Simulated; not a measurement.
### Supercells of generalised stacking fault on (111) (glide set) of a Ge-Si solid solution (72 atoms): plane waves and support functions

The cell holds 72 atoms: 51 Ge and 21 Si. Its edges and angles: a = 6.849 Å, b = 11.862 Å, c = 19.646 Å, α = 90.0°, β = 85.0°, γ = 90.0°. It derives from Ge and Si. diamond-structure Ge (a = 5.5919 A), cell with z along [111], 1 x 3 x 2 periods; the third cell vector is tilted by 0.250 of 1/2[11-2] and lengthened by 0.2 A, so the cell holds one fault (glide set); displaced by a Gaussian of 0.01 A; 21 of 72 Ge sites given to Si at random (lattice constant by Vegard's rule between Ge and Si). The structure's axis is c.

| Quantity | Value |
| --- | --- |
| method | Kohn-Sham DFT, RPBE, PAW (set soft_2), plane waves (and 1 further level or step) |
| program | unnamed code |
| settings of one run | cutoff 420 eV, 5×3×2 k-mesh, Gaussian occupations, smearing width 0.025 eV, threads 8, outputs asked (dos, eigenvalues, forces, populations, stress), repeats 1×1×1, PAW set soft 2 |
| cost | 5 runs, 27 min in all on 8 threads of Arm Neoverse N1, shared host (the runs of this entry) |
| notes | The program’s warnings: slots ram shed. 7 levels are partly filled, by over 2 % (on the run’s k-points): at this level the cell shows no clear gap. Levels of broken or missing bonds inside a gap of the host would look the same. The geometry was built by rule, was displaced at random and isn’t relaxed at this level: its force components are 0.50 eV/Å r.m.s. The host structure and its lattice constant were typed by rule, without a check against the phase diagram. |
| free energy per atom | -3232.5623 eV/atom |
| density | 4.485 g/cm³ |
| pressure | 4.755 GPa |
| r.m.s. force component | 0.5047 eV/Å |
| wall time of the 5 DFT runs | 27 min |

Repeating the cell at Γ samples more k-points: in plane waves the energy difference from the dense mesh goes from 81.9 meV/atom at 72 atoms to 56.3 at 144, and the force difference from 198 to 45 meV/Å. At equal size the support functions lie 1.0 meV/atom below plane waves, likely because their grid holds more waves than 420 eV; no run tests this.

[Hosts, paths, dates, database ids (printed as entryN), source tags and the programs' standing remarks are cut or masked in the printed files.]
